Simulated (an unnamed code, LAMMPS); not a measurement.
# What went wrong? liquid Zn38Se23S15 at 2420 K (76 atoms)

Program: the unnamed code. The cell: 38 Zn, 23 Se and 15 S.

Contents of input.yaml:

```yaml
crystal:
  lattice:
    - [11.9218, 0.0, 0.0]
    - [0.0, 11.9218, 0.0]
    - [0.0, 0.0, 11.9218]
  atoms:
    - { symbol: Zn, position: [0.55565, 0.24581, 0.08135] }
    - { symbol: Zn, position: [0.47567, 0.66526, 0.76571] }
    - { symbol: Zn, position: [0.75563, 0.83552, 0.0696] }
    - { symbol: Zn, position: [0.24698, 0.17974, 0.98182] }
    - { symbol: Zn, position: [0.78625, 0.63085, 0.51357] }
    - { symbol: Zn, position: [0.79404, 0.77198, 0.28578] }
    - { symbol: Zn, position: [0.23439, 0.33762, 0.74005] }
    - { symbol: Zn, position: [0.32823, 0.41598, 0.24759] }
    - { symbol: Zn, position: [0.41062, 0.25366, 0.85684] }
    - { symbol: Zn, position: [0.79517, 0.33508, 0.89387] }
    - { symbol: Zn, position: [0.91613, 0.02761, 0.79052] }
    - { symbol: Zn, position: [0.295, 0.81754, 0.84392] }
    - { symbol: Zn, position: [0.80475, 0.0532, 0.42953] }
    - { symbol: Zn, position: [0.54078, 0.61468, 0.0597] }
    - { symbol: Zn, position: [0.0472, 0.32162, 0.01958] }
    - { symbol: Zn, position: [0.79731, 0.85932, 0.85346] }
    - { symbol: Zn, position: [0.53127, 0.92166, 0.89694] }
    - { symbol: Zn, position: [0.17047, 0.58278, 0.86008] }
    [... 52 atom lines left out ...]
    - { symbol: S, position: [0.22624, 0.99291, 0.54671] }
    - { symbol: S, position: [0.62206, 0.7177, 0.89653] }
    - { symbol: S, position: [0.46558, 0.74178, 0.58541] }
    - { symbol: S, position: [0.34871, 0.01236, 0.84219] }
    - { symbol: S, position: [0.74306, 0.84929, 0.478] }
    - { symbol: S, position: [0.22067, 0.69497, 0.67688] }
kpoints:
  mp_grid: { grid: [1, 1, 1] }
hamiltonian:
  xc: pbe
  pseudopotentials: { kind: paw, core: large }
scf:
  occupations: { method: tetrahedron }
  eigensolver: { kind: { support_functions: { accuracy: low } } }
  max_iter: 60
output:
  forces: true
```

Command:

```console
$ dft run input.yaml --threads 8 --pin off --max-ram 15872MiB --backend cpu --events-out ev --progress --plain --runs-dir out
```

Log:

```text
Error: scf.eigensolver.kind.support_functions with scf.occupations.method: tetrahedron|tetrahedron_uncorrected — tetrahedra are not implemented on support functions; set another scf.occupations.method, or use scf.eigensolver.kind: auto
```

It took 0.03 s on 8 threads of Arm Neoverse V1, shared host; peak memory 0.032 GiB.

Q: Name the fault and the fix.

Tetrahedra on support functions: support_functions.accuracy = "low", scf.occupations.method = "tetrahedron" and scf.occupations.width removed.

The fix is to go back to the occupations of the reference.

The program refused it before any cycle.

[Logs are printed without paths, hosts, clocks, repeated set-up lines and the standing remarks that a program may print on its own settings, such as how far it seeks lower states.]

[Hosts, paths, dates, database ids (printed as entryN), source tags and the programs' standing remarks are cut or masked in the printed files.]
